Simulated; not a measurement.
# A defect in a wire: W wire along [110], 5 atoms a period, vacancy of one W, part 2 of 4

Wanted: the relaxed defect and the transmission past it, beside the channels of the perfect wire.

DFT PBE, plane waves, PAW; relaxation of a wire's period (the session's first sound run).

So far. Step 2 (Relaxing the period): The cell's length comes to 4.234 Å with spin left out.

### Step 3. The perfect wire

This step: DFT PBE, plane waves, PAW; channels and complex bands of a perfect wire.

At the relaxed period the Bloch states of the perfect wire are found at each energy: those that move forward count the open channels, and those that decay describe how a disturbance dies away inside the wire itself. An energy step of 0.035 eV is under the 0.039 eV that the program asks for its thermal average at 300 K.

The input, input.yaml:

```yaml
crystal:
  lattice:
    - [9.97, 0.0, 0.0]
    - [0.0, 9.042, 0.0]
    - [0.0, 0.0, 4.2340338506]
  atoms:
    - { symbol: W, position: [0.450002829, 0.419408874, 0.0] }
    - { symbol: W, position: [0.689473792, 0.482532143, 0.0] }
    - { symbol: W, position: [0.349677814, 0.517040271, 0.5] }
    - { symbol: W, position: [0.578456359, 0.611020908, 0.5] }
    - { symbol: W, position: [0.591366136, 0.345916517, 0.5] }
kpoints:
  mp_grid: { grid: [1, 1, 19] }
scf:
  occupations: { method: fermi_dirac, width: 0.05 }
hamiltonian:
  xc: pbe
output:
  transmission:
    e_range: [-1.26, 1.26]
    de: 0.035
    kmesh: [1, 1]
    reduced_basis: true
    leads: [[0, 0]]
basis:
  ecutwfc: "350 eV"
```

Started as:

```console
> dft run input.yaml --threads 4 --pin off --max-ram 16384MiB --backend cpu --events-out ev --progress --plain --runs-dir out
```

Numbers of over 12 decimals in the logs are rounded to 6 here.

The program printed:

```text
Warning: basis.ecutwfc = 350 eV is below the records' recommended 420 eV, and the density's cutoff is lower with it unless basis.ecutrho_ratio is high enough to keep the records' density cutoff: compare with a run at a higher cutoff
[...]
Crystal: 5 atoms, lattice volume = 381.693 Å³
Basis set: ecut = 350 eV, 5693 PW (Γ)
Bands: 42, of which v1, the nominal top of the filled ones, is band 35 counted from 1 (34 counted from 0)
Symmetry: 2 space group operations
[...]
k-points: 10 of 19
[...]
SCF iter   1: F=—  HF=-51909.680989 eV  |F-HF|=—  |Δ(HF+E_count)|=         —  Δρ=7.86e-3  dr2=4.72e-1  ethr=1.77e-3  ⟨swp⟩=8.9  Hψ=1980  notcnv=0
[...]
SCF iter  11: F=-51909.633146 eV  HF=-51909.633146 eV  |F-HF|=4.99e-9  |Δ(HF+E_count)|=   4.79e-8  Δρ=1.87e-6  dr2=2.58e-8  ethr=1.43e-10  ⟨swp⟩=5.8  Hψ=1093  notcnv=0
SCF 1 converged in 11 iterations: F = -51909.633146 eV  dr2 = 2.58e-8
[...]
transmission: 5 of 30 steps passed
transmission: 10 of 30 steps passed
[...]
transmission: 30 of 30 steps passed
SCF converged after 11 iterations
Free energy (F): -51909.633146 eV
[...]
Internal energy: -51909.571340 eV  (E = F + TS)
E sigma→0 (E₀):  -51909.602243 eV
Entropy (-TS):   -0.061806 eV (-12.361 meV/atom)
Fermi energy:    1.725208 eV
[...]
--- Band table (eV; the first three rows and the last of 10) ---
  k-point 0: bands = [... 31 lower, 0.2561, 1.0484, 1.3361, 1.4257, 1.7027, 2.2492, 2.5665, 2.6381, ... 3 higher]
  k-point 1: bands = [... 31 lower, 0.3632, 1.0358, 1.3257, 1.4301, 1.7457, 2.2383, 2.5826, 2.6312, ... 3 higher]
  k-point 2: bands = [... 31 lower, 0.5655, 0.9013, 1.3955, 1.4961, 1.7815, 2.2134, 2.5819, 2.6774, ... 3 higher]
  k-point 9: bands = [... 31 lower, 0.3231, 0.5833, 1.3566, 1.4617, 1.8393, 2.3726, 2.4461, 2.7180, ... 3 higher]
--- Transmission ---
  basis      : 665 plane waves across, 5 finite elements along
  points     : 1, standing for a mesh of 1 x 1
  filling    : by the input's occupations and mesh, since the crystals that have channels conduct as metals do. If one of these is a semiconductor, that mesh has misplaced its level
  energies   : 73 from -1.260000 to 1.260000 eV about the Fermi level, 0.035000 eV apart; the leads are filled to 0.000000 eV, and channels, transmission and decay are at 0.000000 eV
  crystal 0  : W5, at the sites [0, 0], period 4.2340 Å: whole cells are its period
    offset         : up to 0.0000 Å between an atom of the period and one for which it stands
    filled         : 1.6 meV over the level at which it is neutral
    channels       : 3.000000e0 a spin
    conductance    : 1.6403e14 S/m² at 300 K; may be off by some 0.4 % by where its bands' edges are placed, 1.0 % from the distance to neutral
```

Wall time 2 min (4 threads of Arm Neoverse V1, shared host); peak memory 1.2 GiB.

This step gave:

- energy at zero smearing: -51909.6022 eV
- channels at the energy nearest the Fermi level, one spin: 3
- conductance of the lead as this run defines it: 1.908 G₀
- band gap: 0 eV

Open channels of the lead, one spin against energy, zero at the Fermi level:

| energy (eV) | open channels of the lead, one spin |
| --- | --- |
| -1.26 | 2 |
| -1.19 | 2 |
| -1.08 | 1 |
| -1.01 | 1 |
| -0.91 | 1 |
| -0.84 | 3 |
| -0.73 | 3 |
| -0.67 | 0 |
| -0.56 | 0 |
| -0.49 | 0 |
| -0.39 | 1 |
| -0.32 | 2 |
| -0.21 | 4 |
| -0.14 | 2 |
| -0.04 | 2 |
| 0.00 | 3 |
| 0.04 | 1 |
| 0.14 | 2 |
| 0.21 | 2 |
| 0.32 | 2 |
| 0.39 | 2 |
| 0.49 | 2 |
| 0.56 | 1 |
| 0.67 | 2 |
| 0.73 | 1 |
| 0.84 | 1 |
| 0.91 | 2 |
| 1.01 | 2 |
| 1.08 | 2 |
| 1.19 | 2 |
| 1.26 | 2 |

The slowest values at each energy, most degenerate partners merged, listed up to 1.5 1/Å. Im kz of the slowest decaying states against energy, zero at the Fermi level:

| energy (eV) | decay 1 (Å⁻¹) | decay 2 (Å⁻¹) | decay 3 (Å⁻¹) | decay 4 (Å⁻¹) |
| --- | --- | --- | --- | --- |
| -1.190 | 0.0537 | 0.0603 | 0.141 | 0.176 |
| -1.015 | 0.0349 | 0.110 | 0.137 | 0.213 |
| -0.805 | 0.108 | 0.140 | 0.244 | 0.399 |
| -0.595 | 0.0614 | 0.0765 | 0.137 | 0.245 |
| -0.385 | 0.0108 | 0.0228 | 0.115 | 0.116 |
| -0.210 | 0.0754 | 0.0822 | 0.300 | 0.333 |
| 0.000 | 0.0450 | 0.122 | 0.252 | 0.267 |
| 0.210 | 0.126 | 0.161 | 0.168 | 0.284 |
| 0.385 | 0.136 | 0.175 | 0.187 | 0.267 |
| 0.595 | 0.0634 | 0.126 | 0.147 | 0.187 |
| 0.805 | 0.126 | 0.131 | 0.138 | 0.148 |
| 1.015 | 0.101 | 0.136 | 0.142 | 0.156 |
| 1.190 | 0.143 | 0.163 | 0.185 | 0.193 |

By hand: the program gives 1.6403 × 10^14 S/m² over the cell's cross-section of 90.15 Å² = 9.015 × 10^-19 m², so one cell conducts 1.479 × 10^-4 S. Divided by G0 = 2e²/h = 7.748 × 10^-5 S this is 1.91 G0, a resistance of 6.76 kΩ.

At the computed energy nearest the Fermi level there are 3 channels a spin, and the thermal average gives 1.91 G₀.

(Continued in part 3 of 4.)

[Logs are printed without paths, hosts, clocks, repeated set-up lines and the standing remarks that a program may print on its own settings, such as how far it seeks lower states.]

[Hosts, paths, dates, database ids (printed as entryN), source tags and the programs' standing remarks are cut or masked in the printed files.]
